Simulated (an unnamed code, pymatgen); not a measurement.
# What cell gives these lines?

The list is the powder pattern of one crystalline phase, taken with Cu Kα1 X-rays, λ = 1.54056 Å. It contains V, Ca and P. Its calculated density is 2.11 g/cm³.

The pattern is calculated, not measured: kinematic powder X-ray diffraction, neutral independent atoms without anomalous dispersion, Lorentz-polarisation factor of an unpolarised beam without monochromator (pymatgen; no thermal factor). Listed are lines of intensity 1 or more between 5° and 90°.

2θ in degrees (relative intensity): 16.347 (8.7), 23.198 (19), 28.511 (99), 33.039 (100), 37.072 (3.3), 40.760 (7.4), 47.421 (66), 50.492 (1.6), 53.434 (3.1), 56.267 (37), 59.009 (22), 64.275 (3.5), 69.316 (10), 74.195 (1.8), 76.589 (13), 78.959 (26), 88.292 (20)

Find the lattice, the cell and the symmetry.

Take 1/d² = (2 sin θ/λ)² for each line. The values are whole multiples N of one number, 0.034066 Å⁻², so the metric is cubic with N = h² + k² + l².

```
2θ (°)  1/d² (Å⁻²)   N       hkl  a = d√N (Å)
16.347     0.03407   1       100       5.4180
23.198     0.06813   2       110       5.4180
28.511     0.10220   3       111       5.4180
33.039     0.13626   4       200       5.4180
37.072     0.17033   5       210       5.4180
40.760     0.20440   6       211       5.4180
47.421     0.27252   8       220       5.4180
50.492     0.30659   9  221, 300       5.4181
53.434     0.34066  10       310       5.4180
56.267     0.37473  11       311       5.4180
59.009     0.40879  12       222       5.4180
64.275     0.47692  14       321       5.4180
69.316     0.54505  16       400       5.4181
74.195     0.61318  18  411, 330       5.4180
76.589     0.64725  19       331       5.4180
78.959     0.68131  20       420       5.4180
88.292     0.81758  24       422       5.4180
```

Cell: a = 5.4180 Å; volume 159.0 Å³.

In the true structure no condition holds for general hkl: the lattice is primitive. The space group sets no further condition on zones or rows. Absences alone leave P23, Pm-3, P432, P-43m and Pm-3m; intensities must choose among them.

The cell's mass is ρV/1.6605 = 202 u, which 1 × Ca3VP (202.15 u each) matches.

Structure used (Ca3VP, Pm-3m (no. 221)):

| site | atom | x | y | z |
| --- | --- | --- | --- | --- |
| 1a | V | 0 | 0 | 0 |
| 3c | Ca | 1/2 | 1/2 | 0 |
| 1b | P | 1/2 | 1/2 | 1/2 |

The structure is made up (other elements in a known structure type) and was relaxed with DFT (PBEsol) in that symmetry; it need not be stable.

What the underlying runs cost (Ca3VP), all on 4 threads of Arm Neoverse V2, shared host:

| program | run | level | atoms | k-mesh | cutoff | wall time |
| --- | --- | --- | --- | --- | --- | --- |
| pymatgen | X-ray powder pattern | – | – | – | – | 1.3 s |
| unnamed code | cell relaxation | PBEsol, spin-polarised | 5 | 5×5×5 | 420 eV | 7.6 s |

[Logs are printed without paths, hosts, clocks, repeated set-up lines and the standing remarks that a program may print on its own settings, such as how far it seeks lower states.]

[A formula made up here can match a known compound.]
